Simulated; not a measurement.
# The 1T-IrO2 bilayer (AA) under a gate

Wanted: Fermi level and gate voltage of the 1T-IrO2 bilayer (AA) as it is charged.

Main program and level: unnamed code; plane-wave DFT, PBEsol-D3(BJ), built-in PAW.

**1. The starting structure**

The cell holds 6 atoms: 4 O and 2 Ir. Cell: a = 2.810 Å, b = 2.810 Å, c = 45.422 Å, α = 90.0°, β = 90.0°, γ = 120.0°. Regions: layer 1: 1T-IrO2, 3 atoms (2 O and 1 Ir); layer 2: 1T-IrO2, 3 atoms (2 O and 1 Ir). Vacuum lies along c.

**2. Relaxation**

The starting cell is a guess, so the in-plane lattice and the atoms are relaxed first, with the slab cut off from its images along the normal.

The input, input.yaml:

```yaml
crystal:
  lattice:
    - [2.809607, 0.0, 0.0]
    - [-1.4048035, 2.4331910367, 0.0]
    - [0.0, 0.0, 45.4216734428]
  atoms:
    - { symbol: O, position: [0.6666666667, 0.3333333333, 0.4205041019] }
    - { symbol: Ir, position: [0.0, 0.0, 0.4442905078], spin: 1.0 }
    - { symbol: O, position: [0.3333333333, 0.6666666667, 0.4680769137] }
    - { symbol: O, position: [0.6666666667, 0.3333333333, 0.5319230863] }
    - { symbol: Ir, position: [0.0, 0.0, 0.5557094922], spin: 1.0 }
    - { symbol: O, position: [0.3333333333, 0.6666666667, 0.5794958981] }
  periodic: [true, true, false]
magnetization:
  spin_polarized: true
kpoints:
  mp_grid: { grid: [12, 12, 1] }
hamiltonian:
  xc: pbesol
  dispersion: d3bj
scf:
  occupations: { method: fermi_dirac, width: 0.05 }
  convergence: { dr2_threshold: 1.0e-09 }
relax:
  f_tol: 0.004
  max_steps: 90
  cell: {}
output:
  write_potential: true
  write_density: true
  volumetric_format: npy
```

Started as:

```
$ dft run input.yaml --threads 4 --pin off --max-ram 12288MiB --backend cpu --events-out ev --progress --plain --runs-dir out
```

Numbers of over 12 decimals in the logs are rounded to 6 here.

Output:

```text
Warning: relax.cell: scf.convergence.dr2_threshold = 1e-9 eV is looser than the 2.02302174252e-10 eV advised for a relaxation that steers and ends on the stress (1e-10 eV for each atom of the cell: 6, times the square of relax.cell.stress_2d_tol = 0.05 N/m over 17.2 Å (the atoms' height at the walk's start and 5 Å past either face), 2.903e-2 GPa, over a crystal's default 0.05). What an SCF threshold leaves in a stress goes as its square root, and in the free energy as the threshold itself, and one threshold admits the most on a small cell: [figures from the program's tests cut] Set scf.convergence.dr2_threshold to 2.02302174252e-10 eV or tighter. [rest of the remark cut]
Engine: dft, aarch64-unknown-linux-gnu
Pseudopotentials: kind: paw
Pseudopotential: O, paw, valence charge 6, recommended cutoff 420 eV (normal), O.paw
Pseudopotential: Ir, paw, valence charge 17, recommended cutoff 420 eV (normal), Ir.paw
Functional definition: PBEsol
  exchange = pbesol_x
  correlation = pbesol_c
Crystal: 6 atoms, lattice volume = 310.517 Å³
Basis set: ecut = 420 eV, 6139 PW (Γ), exchange–correlation on 40×40×640 points (8 copies of the dense FFT grid, shifted against one another)
Bands: 36, of which v1, the nominal top of the filled ones, is band 29 counted from 1 (28 counted from 0)
Symmetry: 12 space group operations
Space group: P-3m1 (ITA 164), of the structure as read, at distance tolerance 6.8e-5 Å
Magnetic group: BNS 164.85 (UNI 1315), of the structure as read, at distance tolerance 6.8e-5 Å
k-points: 19 of 144
Non-local potential: O, projectors of the file, l = 0: 2, l = 1: 2, l = 2: 1
Non-local potential: Ir, projectors of the file, l = 0: 3, l = 1: 2, l = 2: 2, l = 3: 1
PAW form: soft (Blöchl's): semilocal exchange-correlation on the pseudo side does not see the compensation charge
PAW frozen core: O, regenerated for the run's functional, and the local potential with it (the file was generated under x = pbe(κ = 0.804, μ = 0.219515), c = pbe(β = 0.066725))
PAW frozen core: Ir, regenerated for the run's functional, and the local potential with it (the file was generated under x = pbe(κ = 0.804, μ = 0.219515), c = pbe(β = 0.066725))
PAW one-centre angular grid: O, 110 points (default); XC on 64 Gauss nodes
PAW one-centre angular grid: Ir, 590 points (default); XC on 64 Gauss nodes
Initial density: superposition of atomic densities (neutral atoms: chi_scale 0, normalization atom)
Starting moments: Σ|m| = 2 μB on 2 of 6 sites
Initial wavefunctions: pseudopotential atomic-orbital guess
Functional: x = pbesol(κ = 0.804, μ = 0.123457), c = pbesol(β = 0.046)
SCF iter   1: F=—  HF=-25836.867310 eV  |F-HF|=—  |Δ(HF+E_count)|=         —  Δρ=4.01e-2 (↑4.01e-2 ↓3.41e-2)  dr2=1.45e1  dr2_m=9.56e-2  M=1.893 μB ∫|m|=1.894 μB  β_m=0.30  ethr=3.10e-3  ⟨swp⟩=15.5  Hψ=10885  notcnv=0
Mixer restart at iter 1: flushing history
preconditioner: auto → LDOS  [metal: Δε(μ)=0.059 eV  Ē_g=12.884 eV  σ=0.050 eV  W_gap=0.28  n_scr=28 (ndim 8)  ℏωp=13.7 eV  f_vac=0.775  D(μ)=3.17/eV (n_scr^D=18)]
spin=Collinear: LDOS preconditioning applied to the charge; magnetization (m = ρ↑ − ρ↓) channel mixes plain (no charge-response kernel on spin).
SCF iter   2: F=—  HF=-25835.037420 eV  |F-HF|=—  |Δ(HF+E_count)|=    1.83e0  Δρ=2.61e-2 (↑2.61e-2 ↓2.10e-2)  dr2=6.25e0  dr2_m=6.22e-2  M=1.969 μB ∫|m|=1.971 μB  β_m=0.56  ethr=3.10e-3  ⟨swp⟩=3.3  Hψ=2904  notcnv=0  defer=75
SCF iter   3: F=—  HF=-25833.653685 eV  |F-HF|=—  |Δ(HF+E_count)|=    1.38e0  Δρ=4.93e-3 (↑3.67e-3 ↓4.93e-3)  dr2=3.74e-2  dr2_m=2.48e-2  M=1.991 μB ∫|m|=1.997 μB  β_m=0.68  ethr=3.10e-3  ⟨swp⟩=3.1  Hψ=3061  notcnv=0  defer=75
SCF iter   4: F=—  HF=-25833.724626 eV  |F-HF|=—  |Δ(HF+E_count)|=         —  Δρ=2.05e-3 (↑1.36e-3 ↓2.05e-3)  dr2=1.90e-3  dr2_m=7.28e-3  M=1.934 μB ∫|m|=1.941 μB  β_m=0.68  ethr=6.44e-5  ⟨swp⟩=3.5  Hψ=4054  notcnv=0  defer=76
SCF iter   5: F=—  HF=-25833.727378 eV  |F-HF|=—  |Δ(HF+E_count)|=   2.75e-3  Δρ=6.87e-4 (↑5.39e-4 ↓6.87e-4)  dr2=1.23e-4  dr2_m=9.88e-4  M=1.933 μB ∫|m|=1.940 μB  β_m=0.84  ethr=3.28e-6  ⟨swp⟩=4.1  Hψ=3640  notcnv=0  defer=76
SCF iter   6: F=—  HF=-25833.727813 eV  |F-HF|=—  |Δ(HF+E_count)|=   4.35e-4  Δρ=1.54e-4 (↑1.54e-4 ↓8.00e-5)  dr2=1.22e-4  dr2_m=8.48e-6  M=1.932 μB ∫|m|=1.941 μB  β_m=0.81  ethr=2.12e-7  ⟨swp⟩=3.9  Hψ=3746  notcnv=0  defer=76
SCF iter   7: F=—  HF=-25833.727817 eV  |F-HF|=—  |Δ(HF+E_count)|=   4.08e-6  Δρ=5.62e-5 (↑5.62e-5 ↓4.86e-5)  dr2=3.31e-5  dr2_m=2.11e-7  M=1.932 μB ∫|m|=1.941 μB  β_m=0.74  ethr=2.10e-7  ⟨swp⟩=3.0  Hψ=2510  notcnv=0  defer=76
SCF iter   8: F=—  HF=-25833.727816 eV  |F-HF|=—  |Δ(HF+E_count)|=   3.59e-7  Δρ=2.71e-5 (↑2.60e-5 ↓2.71e-5)  dr2=8.43e-6  dr2_m=6.17e-8  M=1.932 μB ∫|m|=1.941 μB  β_m=0.73  ethr=5.71e-8  ⟨swp⟩=3.5  Hψ=2679  notcnv=0  defer=76
SCF iter   9: F=—  HF=-25833.727819 eV  |F-HF|=—  |Δ(HF+E_count)|=   2.62e-6  Δρ=6.34e-6 (↑3.07e-6 ↓6.34e-6)  dr2=2.04e-7  dr2_m=1.50e-8  M=1.932 μB ∫|m|=1.941 μB  β_m=0.67  ethr=1.45e-8  ⟨swp⟩=3.5  Hψ=3060  notcnv=0  defer=76
SCF iter  10: F=—  HF=-25833.727819 eV  |F-HF|=—  |Δ(HF+E_count)|=   3.64e-7  Δρ=2.05e-6 (↑2.05e-6 ↓1.36e-6)  dr2=1.55e-8  dr2_m=2.47e-9  M=1.932 μB ∫|m|=1.941 μB  β_m=0.70  ethr=3.52e-10  ⟨swp⟩=3.7  Hψ=3476  notcnv=0  defer=76
SCF iter  11: F=—  HF=-25833.727819 eV  |F-HF|=—  |Δ(HF+E_count)|=   5.95e-8  Δρ=6.52e-7 (↑6.52e-7 ↓4.71e-7)  dr2=9.30e-10  dr2_m=4.49e-10  M=1.932 μB ∫|m|=1.941 μB  β_m=0.79  ethr=2.67e-11  ⟨swp⟩=3.4  Hψ=3268  notcnv=0  defer=76
SCF iter  12: F=-25833.727819 eV  HF=-25833.727819 eV  |F-HF|=7.86e-10  |Δ(HF+E_count)|=   5.00e-8  Δρ=1.29e-7 (↑1.05e-7 ↓1.29e-7)  dr2=6.73e-11  dr2_m=1.17e-11  M=1.932 μB ∫|m|=1.941 μB  ethr=1.60e-12  ⟨swp⟩=9.4  Hψ=12704  notcnv=0
SCF 1 converged in 12 iterations: F = -25833.727819 eV  dr2 = 6.73e-11
  greatest PAW one-centre occupation: 1.000 electrons in one spin orbital (limit 2), on the Ir atom at site 4 (counted from 0), in its partial waves of l = 1
relax step   1: F+E_penalty+E_count = -25833.72781932 eV  Δ(F+E_penalty+E_count) = +0.000e0 eV  max|allowed force component| = 1.778e0 eV/Å  Δτ_max = 0.0000 Å  P = +46.396 N/m  Ω = 310.517 Å³  fix = [c, alpha, beta]  reactions: c +0.000 N/m  (12 SCF iters, accepted)
Crystal: 6 atoms, lattice volume = 341.599 Å³
Basis set: ecut = 420 eV, 6571 PW (Γ), exchange–correlation on 40×40×640 points (8 copies of the dense FFT grid, shifted against one another)
Initial density: handed on by an earlier stage of this run
Starting moments: Σ|m| = 2 μB on 2 of 6 sites; this step starts from the density that it was given
[...]
relax step  10: F+E_penalty+E_count = -25835.61084059 eV  Δ(F+E_penalty+E_count) = -1.455e-2 eV  max|allowed force component| = 1.096e-2 eV/Å  Δτ_max = 0.0392 Å  P = +0.459 N/m  Ω = 378.651 Å³  energy of the carried Pulay correction = -6.048e-3 eV  fix = [c, alpha, beta]  reactions: c +0.000 N/m  (11 SCF iters, accepted)
relax step  11: F+E_penalty+E_count = -25835.61023269 eV  Δ(F+E_penalty+E_count) = +6.079e-4 eV  max|allowed force component| = 2.171e-3 eV/Å  Δτ_max = 0.0042 Å  P = -0.011 N/m  Ω = 379.624 Å³  energy of the carried Pulay correction = -7.034e-3 eV  fix = [c, alpha, beta]  reactions: c -0.000 N/m  (9 SCF iters, accepted)
iter 1 solved again at ethr=1.39e-7 eV; its pass at ethr=3.10e-3 eV (dr2=8.09e-5 eV) is discarded
SCF iter   1: F=—  HF=-25835.615701 eV  |F-HF|=—  |Δ(HF+E_count)|=         —  Δρ=6.02e-5 (↑6.02e-5 ↓6.01e-5)  dr2=6.41e-6  dr2_m=2.37e-11  M=-0.000 μB ∫|m|=0.000 μB  β_m=0.65  ethr=1.39e-7  ⟨swp⟩=6.9  Hψ=17036  notcnv=0
preconditioner: auto → LDOS  [metal: Δε(μ)=0.053 eV  Ē_g=11.354 eV  σ=0.050 eV  W_gap=0.26  n_scr=24 (ndim 8)  ℏωp=12.4 eV  f_vac=0.807  D(μ)=6.12/eV (n_scr^D=24)]
spin=Collinear: LDOS preconditioning applied to the charge; magnetization (m = ρ↑ − ρ↓) channel mixes plain (no charge-response kernel on spin).
SCF iter   2: F=—  HF=-25835.617065 eV  |F-HF|=—  |Δ(HF+E_count)|=   1.36e-3  Δρ=1.98e-5 (↑1.98e-5 ↓1.98e-5)  dr2=5.65e-7  dr2_m=9.56e-12  M=-0.000 μB ∫|m|=0.000 μB  β_m=0.58  ethr=1.10e-8  ⟨swp⟩=3.1  Hψ=3345  notcnv=0
SCF iter   3: F=—  HF=-25835.617392 eV  |F-HF|=—  |Δ(HF+E_count)|=   3.27e-4  Δρ=4.28e-6 (↑4.26e-6 ↓4.28e-6)  dr2=4.61e-8  dr2_m=5.40e-12  M=-0.000 μB ∫|m|=0.000 μB  β_m=0.72  ethr=9.74e-10  ⟨swp⟩=3.6  Hψ=3251  notcnv=0
SCF iter   4: F=—  HF=-25835.617434 eV  |F-HF|=—  |Δ(HF+E_count)|=   4.19e-5  Δρ=6.09e-7 (↑5.93e-7 ↓6.09e-7)  dr2=2.72e-9  dr2_m=2.54e-12  M=-0.000 μB ∫|m|=0.000 μB  β_m=0.77  ethr=7.95e-11  ⟨swp⟩=4.1  Hψ=3428  notcnv=0
iter 5 met the thresholds in force, and the SCF goes on: an eigenvalue changes by 0.46 meV, over its tolerance of 0.05 meV (output.eigenvalues, Limitations)
SCF iter   5: F=-25835.617436 eV  HF=-25835.617436 eV  |F-HF|=1.34e-7  |Δ(HF+E_count)|=   1.42e-6  Δρ=1.95e-7 (↑1.91e-7 ↓1.95e-7)  dr2=4.64e-10  dr2_m=6.05e-13  M=-0.000 μB ∫|m|=0.000 μB  β_m=0.87  ethr=1.72e-12  ⟨swp⟩=19.4  Hψ=13224  notcnv=0
SCF iter   6: F=-25835.617436 eV  HF=-25835.617436 eV  |F-HF|=3.13e-10  |Δ(HF+E_count)|=   1.35e-7  Δρ=4.05e-8 (↑3.90e-8 ↓4.05e-8)  dr2=3.14e-11  dr2_m=2.23e-13  M=-0.000 μB ∫|m|=0.000 μB  ethr=1.00e-12  ⟨swp⟩=9.9  Hψ=10141  notcnv=0
the starting moments were not kept: the SCF closed with an absolute magnetisation of 3.5e-6 μB, where they sum to 2 μB in size (2 sites). That is at most 0.1 of that sum. Measured as dr2_m measures the in/out step, that magnetisation stands 2.0e-12 eV from none, at or under the dr2_threshold of 1.0e-9 eV: it is no larger than a step whose dr2_m would equal this threshold.
SCF 12 converged in 6 iterations: F = -25835.617436 eV  dr2 = 3.14e-11
relax step  12: F+E_penalty+E_count = -25835.61743587 eV  Δ(F+E_penalty+E_count) = -7.203e-3 eV  max|allowed force component| = 1.651e-3 eV/Å  Δτ_max = 0.0000 Å  P = +0.032 N/m  Ω = 379.624 Å³  fix = [c, alpha, beta]  reactions: c +0.000 N/m  stress off target by 3.20e-2 N/m on what of the cell is left free  SCF on the basis re-selected at this cell (its energy is not comparable with the rows above)  (6 SCF iters)
basis re-selected at this cell: Δ(F+E_penalty+E_count) = -7.203e-3 eV, ΔP = +0.043 N/m vs the last step (what re-selecting the basis moved, of the pressure what is left beyond the Pulay correction that the steps carried, after the strain that the cell walked since its last selection, with what the two solves' SCF thresholds leave and, on support functions, any second-order correction that the steps lacked; it is no m [...]
WARN: The output density's exchange-correlation potential varies sharply where the density is thin. Do not read a vacuum level from v_tot or v_xc, or from such a field of the output density. On a cell that repeats whose density bears no net charge and no dipole along the vacuum's axis use v_es (v_loc + v_h of the components); under efield.dipole_correction with no amplitude use v_es + v_field, which holds any externa [...]
SCF converged after 6 iterations
an eigenvalue changed by more than its tolerance at an iteration that met the thresholds in force, so the SCF went on 1 time: the last check found none over its tolerance
Magnetization: -0.0000 μB (29.0000 up, 29.0000 down)
Absolute magnetization: 0.0000 μB (∫|ρ↑−ρ↓|, with the PAW one-centre terms)
Spin contamination: 0.0000 ħ² per cell (⟨S²⟩ above its minimum at these occupations)
Per-site moments (μB) at R_I (Å): [(-3.070658684991852e-7, 0.825903), (-7.611001714401445e-7, 0.824496), (-3.1082401768172736e-7, 0.824496), (-3.108240176854822e-7, 0.824496), (-7.611001714753027e-7, 0.824496), (-3.070658685319629e-7, 0.825903)]
Free energy (F): -25835.617436 eV
Harris-Foulkes:  -25835.617436 eV  (|F-HF|=3.13e-10)
Internal energy: -25835.569610 eV  (E = F + TS)
E sigma→0 (E₀):  -25835.593523 eV
Entropy (-TS):   -0.047826 eV (-7.971 meV/atom)
Fermi energy:    -6.293376 eV
--- Per-component energies (eV) ---
  E_band       = -1628.951226
  E_kinetic    = 1939.631102
  E_local      = -327218.129467  (includes V_loc(G=0)·N_el)
  E_nonlocal   = 347.365886
  E_hartree    = 162438.610752
  E_xc         = -818.259122
  E_vxc        = -965.177057  (∫ρ·V_xc dr)
  E_paw        = -18785.567075  (= ΣΔE_a)
  E_vpaw       = -609.874399  (= ΣTr[D̂ρ^β])
  E_aug_tail   = 0.009873  (compensation charges beyond the density's cutoff)
  E_ewald      = 156260.923915
  E_disp       = -0.827196  (pairwise vdW)
  E_core_change = 0.671721  (= ΣΔE_core)
  E_smearing   = -0.047826  (= −TS)
  E_closure    = 0.000000  (closes the sum)
  Σ components = -25835.617436   (vs F -25835.617436, Δ=0.00e0)
--- Forces (eV/Å), atoms counted from 1 ---
  atom   1  O      0.00000000    -0.00000000     0.00115410
  atom   2  Ir     0.00000000    -0.00000000     0.00044521
  atom   3  O     -0.00000000     0.00000000    -0.00165079
  atom   4  O      0.00000000    -0.00000000     0.00165079
  atom   5  Ir    -0.00000000     0.00000000    -0.00044521
  atom   6  O     -0.00000000     0.00000000    -0.00115410
  max |Σ_I F_I| component: 4.63e-18 eV/Å
--- 2D stress c σ (N/m, compression-positive) ---
        0.032024      -0.000000       0.000000
       -0.000000       0.032024      -0.000000
        0.000000      -0.000000       0.000000
  P = ½ c Tr σ = 0.0320 N/m
--- Band table (eV; the first three rows and the last of 38) ---
  k-point 0 ↑: bands = [... 25 lower, -8.3626, -8.3258, -8.3258, -5.7986, -5.7641, -1.7910, -1.7910, -1.6851, ... 3 higher]
  k-point 1 ↑: bands = [... 25 lower, -7.9912, -7.9492, -7.8900, -5.7673, -5.7241, -2.1267, -2.0671, -1.8857, ... 3 higher]
  k-point 2 ↑: bands = [... 25 lower, -7.4307, -7.4054, -7.4052, -5.8093, -5.7442, -2.8231, -2.7540, -2.1044, ... 3 higher]
  k-point 18 ↓: bands = [... 25 lower, -8.0012, -6.3476, -6.3476, -6.3195, -6.3195, -3.3089, -3.3089, -3.1388, ... 3 higher]
  the weakly bound empty levels are not read free of the cell's end (no_gap_told)
--- Relaxed structure (10 steps of the walk, 10 accepted, 2 SCFs on fresh bases) ---
  F+E_penalty+E_count = -25835.61743587 eV   max|allowed force component| = 1.651e-3 eV/Å   (the final SCF, on the basis selected at the relaxed cell)
  cell:  # Å, volume = 379.6245 Å³
    - [3.106563, 0.0, 0]
    - [-1.553282, 2.690363, 0]
    - [0, 0, 45.4216734428]
  atoms:
    - { symbol: O, position: [0.666667, 0.333333, 0.435044] }
    - { symbol: Ir, position: [0, 0, 0.454635] }
    - { symbol: O, position: [0.333333, 0.666667, 0.474057] }
    - { symbol: O, position: [0.666667, 0.333333, 0.525943] }
    - { symbol: Ir, position: [0, 0, 0.545365] }
    - { symbol: O, position: [0.333333, 0.666667, 0.564956] }
```

It took 2.1 min on 4 threads of Arm Neoverse V1, shared host; peak memory 1 GiB; 8.2 min of CPU time.

The steps of the relaxation:

| step | energy less that of the first step (eV) | largest force component (eV/Å) | volume (Å³) |
| --- | --- | --- | --- |
| 1 | 0.0000 | 1.7785 | 310.52 |
| 2 | -1.0994 | 0.5102 | 341.60 |
| 3 | -1.5492 | 0.7324 | 372.02 |
| 4 | -1.6323 | 0.2856 | 375.01 |
| 5 | -1.6722 | 0.0188 | 370.09 |
| 6 | -1.6725 | 0.0119 | 372.39 |
| 7 | -1.6727 | 0.0052 | 372.17 |
| 8 | -1.6727 | 0.0003 | 372.18 |
| 9* | -1.8685 | 0.0100 | 372.18 |
| 10 | -1.8830 | 0.0110 | 378.65 |
| 11 | -1.8824 | 0.0022 | 379.62 |
| 12* | -1.8896 | 0.0017 | 379.62 |

Relaxation steps marked * repeat the geometry before them on a plane-wave basis chosen anew for their cell, so energy and pressure can jump there.

The run keeps the 12 symmetry operations that it works with, so distortions that break them were not tested.

| cell as run | before | after | change |
| --- | --- | --- | --- |
| a (Å) | 2.810 | 3.107 | +10.6 % |
| b (Å) | 2.810 | 3.107 | +10.6 % |

The atoms that moved most (Å, along periodic axes as changes of fractional coordinates times the final cell, across vacuum about the mean position):

| atom | dx | dy | dz | length |
| --- | --- | --- | --- | --- |
| O1 | 0.000 | 0.000 | 0.660 | 0.660 |
| O6 | 0.000 | 0.000 | -0.660 | 0.660 |
| Ir2 | 0.000 | 0.000 | 0.470 | 0.470 |
| Ir5 | 0.000 | 0.000 | -0.470 | 0.470 |
| O4 | 0.000 | 0.000 | -0.272 | 0.272 |
| O3 | 0.000 | 0.000 | 0.272 | 0.272 |

Final coordinates:

```xyz
6
Lattice="3.1066 0.0000 0.0000 -1.5533 2.6904 0.0000 0.0000 0.0000 45.4217" Properties=species:S:1:pos:R:3
O     1.5533    0.8968   19.7604
Ir    0.0000    0.0000   20.6503
O     0.0000    1.7936   21.5324
O     1.5533    0.8968   23.8892
Ir    0.0000    0.0000   24.7714
O     0.0000    1.7936   25.6612
```

Numbers from this step:

```yaml
energy_at_zero_smearing: -25835.5935 eV
```

The lattice constant a goes from 2.810 to 3.107 Å.

(Continued in part 2 of 4.)

[Logs are printed without paths, hosts, clocks, repeated set-up lines and the standing remarks that a program may print on its own settings, such as how far it seeks lower states.]

[Hosts, paths, dates, database ids (printed as entryN), source tags and the programs' standing remarks are cut or masked in the printed files.]

[Maps of the electrostatic potential energy from the program leave out the sawtooth potential of an applied field or a dipole correction, so their vacuum need not be flat; planar profiles and work functions include it.]
